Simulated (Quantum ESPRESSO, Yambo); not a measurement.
A series of runs on InSe (GaSe-type monolayer).

The cell holds 4 atoms: 2 In and 2 Se. Its edges and angles: a = 4.088 Å, b = 4.088 Å, c = 19.000 Å, α = 90.0°, β = 90.0°, γ = 120.0°. Vacuum lies along c.

```
In Se
1.0
     4.08814    0.00000    0.00000
    -2.04407    3.54044    0.00000
     0.00000    0.00000   19.00000
In Se
2 2
Direct
  0.33333 0.66667 0.57435
  0.33333 0.66667 0.42565
  0.66667 0.33333 0.64136
  0.66667 0.33333 0.35864
```

The structure was relaxed with PBE. The runs that relaxed it are not among those shown.

Binding of the lowest exciton below the direct gap on several meshes. Program: Yambo 5.3.0.

| run | 100 / in-plane k points | binding (eV) |
| --- | --- | --- |
| 15×15×1 | 0.4444 | 0.571 |
| 9×9×1 | 1.235 | 0.677 |
| 6×6×1 | 2.778 | 0.774 |

Question: Fit the values against 100 / in-plane k points by a straight line and predict the withheld run, 12×12×1 (100 / in-plane k points = 0.6944). How good is the prediction?

Least squares: the means are x = 1.486 and y = 0.674 eV; Σ(x − x̄)(y − ȳ) = 0.2362 and Σ(x − x̄)² = 2.817, so the slope is 0.08385.

binding: 0.549 +0.0838 x eV, with an r.m.s. residual of 0.017 eV. It predicts 0.607 eV; the run gave 0.606 eV, a miss of −0.001 eV, 0 % of the range of the series. The miss is well under the scatter of the fit, which is partly luck.

With all rows in place the slope between neighbours lies between +0.06293 and +0.1404, so the series is no line and its intercept is not to be trusted; the two rows nearest to it give 0.508 eV.

Limits: not at the basis limit; no spin-orbit coupling.

Measured cost of this study's runs, whether or not they are used above (PBE, InSe, 4 atoms, cutoff 104 Ry), on shared hosts:

| program | run | k-mesh | bands | hardware | wall time |
| --- | --- | --- | --- | --- | --- |
| Quantum ESPRESSO's pw.x | SCF | 9×9×1 | – | 8 MPI ranks of Arm Neoverse V2 | 1.8 min |
| Quantum ESPRESSO's pw.x | states at fixed density | 9×9×1 | 77 | 8 MPI ranks of Arm Neoverse V2 | 29 s |
| Quantum ESPRESSO's pw.x | states at fixed density | 12×12×1 | 77 | 8 MPI ranks of Arm Neoverse V2 | 49 s |
| Quantum ESPRESSO's pw.x | states at fixed density | 15×15×1 | 77 | 8 MPI ranks of Arm Neoverse V2 | 65 s |

Each time is that of one step. Some steps read the files of earlier runs, which need not all be listed here.

[Paths, hosts, dates, memory and timing lines, banners, echoed tables and standing remarks are left out of the program output.]

[Logs are printed without paths, hosts, clocks, repeated set-up lines and the standing remarks that a program may print on its own settings, such as how far it seeks lower states.]

[Runs of the session that timed out or met a known fault of the program may be left out.]

[Hosts, paths, dates, database ids (printed as entryN), source tags and the programs' standing remarks are cut or masked in the printed files.]

[This study's Quantum ESPRESSO runs used version 7.5.]
